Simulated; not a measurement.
Records of electronic-structure calculations.

```
! title: BiBr3 monolayer in a perpendicular field
! method: plane-wave DFT, PBEsol-D3(BJ), built-in PAW (and 3 further levels or steps)
! program: unnamed code
! settings of one run: cutoff 420 eV, 12×12×1 k-mesh, smearing width 0.05 eV, 1 layers, stack BiBr3 monolayer, PAW set soft 2
! cost: 13 runs, 9.2 min in all on 4 threads of AMD EPYC 9R14 (Zen 4), shared host (the runs of this entry)
! notes: The program’s warnings: xc potential rough in thin density. Semilocal functionals give gaps that are too small, and excitons are not included. The field series itself is without spin-orbit coupling.
! gap without field: 2.94 eV
! ionisation energy, upper face: 7.06 eV
! electron affinity, upper face: 4.12 eV
! equivalent conductor thickness, atoms held: 4.91 Å
! equivalent conductor thickness, atoms relaxed: 5.19 Å
CELL_PARAMETERS angstrom
7.01299 0.00000 0.00000
-3.50650 6.07343 0.00000
0.00000 0.00000 21.33582
ATOMIC_POSITIONS crystal
Br 0.66108 0.00000 0.42183
Br 0.00000 0.66108 0.42183
Br 0.33892 0.33892 0.42183
Bi 0.33333 0.66667 0.50000
Bi 0.66667 0.33333 0.50000
Br 0.33892 0.00000 0.57817
Br 0.00000 0.33892 0.57817
Br 0.66108 0.66108 0.57817
```

[Logs are printed without paths, hosts, clocks, repeated set-up lines and the standing remarks that a program may print on its own settings, such as how far it seeks lower states.]

[Hosts, paths, dates, database ids (printed as entryN), source tags and the programs' standing remarks are cut or masked in the printed files.]

[Maps of the electrostatic potential energy from the program leave out the sawtooth potential of an applied field or a dipole correction, so their vacuum need not be flat; planar profiles and work functions include it.]
